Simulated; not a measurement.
In doubt: masses and optical values from hybrid runs of this build are listed as unsure (in some of the runs), which bears on the screening that GW takes from such a start.

Consider WS2 (2H monolayer).

The cell holds 3 atoms: 1 W and 2 S. Cell: a = 3.124 Å, b = 3.124 Å, c = 29.500 Å, α = 90.0°, β = 90.0°, γ = 120.0°. Vacuum lies along c.

```xyz
3
Lattice="3.1237 0.0000 0.0000 -1.5618 2.7052 0.0000 0.0000 0.0000 29.5000" Properties=species:S:1:pos:R:3
W     0.0000    1.8034   14.7500
S     1.5618    0.9017   16.3226
S     1.5618    0.9017   13.1774
```

The structure was relaxed with PBEsol-D3(BJ). The runs that relaxed it are not among those shown. Spin-orbit coupling is left out unless a run names it. PAW set soft_2, made with PBE.

Gaps computed with an electronic-structure code without a self-energy: HSE06 2.56 eV.

**Question.** What gap should G0W0 on HSE06 give (9×9×1 mesh, 224 empty bands, screening to 54 eV, default PAW files)?

About 3.15 eV: on its mesh the run moves the gap from 2.56 eV by +0.59 eV. Bands and cutoff are finite, so the gap is not at the basis limit. The miss can reach some tenths of an eV and take either sign; the mesh is an error of its own. The mesh in the plane is coarse for a sheet; gap and any exciton binding can still move on denser ones. The many-body steps are scalar-relativistic: spin-orbit coupling is not in them.

Run times and hardware (HSE06, WS2, 3 atoms, k-mesh 9×9×1, cutoff 420 eV), all on 1 × NVIDIA H100 80GB HBM3 (shared by up to 6 runs) with 3 threads of AMD EPYC 7R13 (Zen 3), shared host:

| run | empty bands | screening cutoff | frequencies | wall time |
| --- | --- | --- | --- | --- |
| SCF and bands | – | – | – | 33 s |
| G0W0 | 224 | 54 eV | contour deformation | 82 s |

[Paths, hosts, dates, memory and timing lines, banners, echoed tables and standing remarks are left out of the program output.]

[Logs are printed without paths, hosts, clocks, repeated set-up lines and the standing remarks that a program may print on its own settings, such as how far it seeks lower states.]

[Runs of the session that timed out or met a known fault of the program may be left out.]

[Cells called generated may have been cut or substituted from an entry of the Crystallography Open Database or the Materials Project.]

[Hosts, paths, dates, database ids (printed as entryN), source tags and the programs' standing remarks are cut or masked in the printed files.]
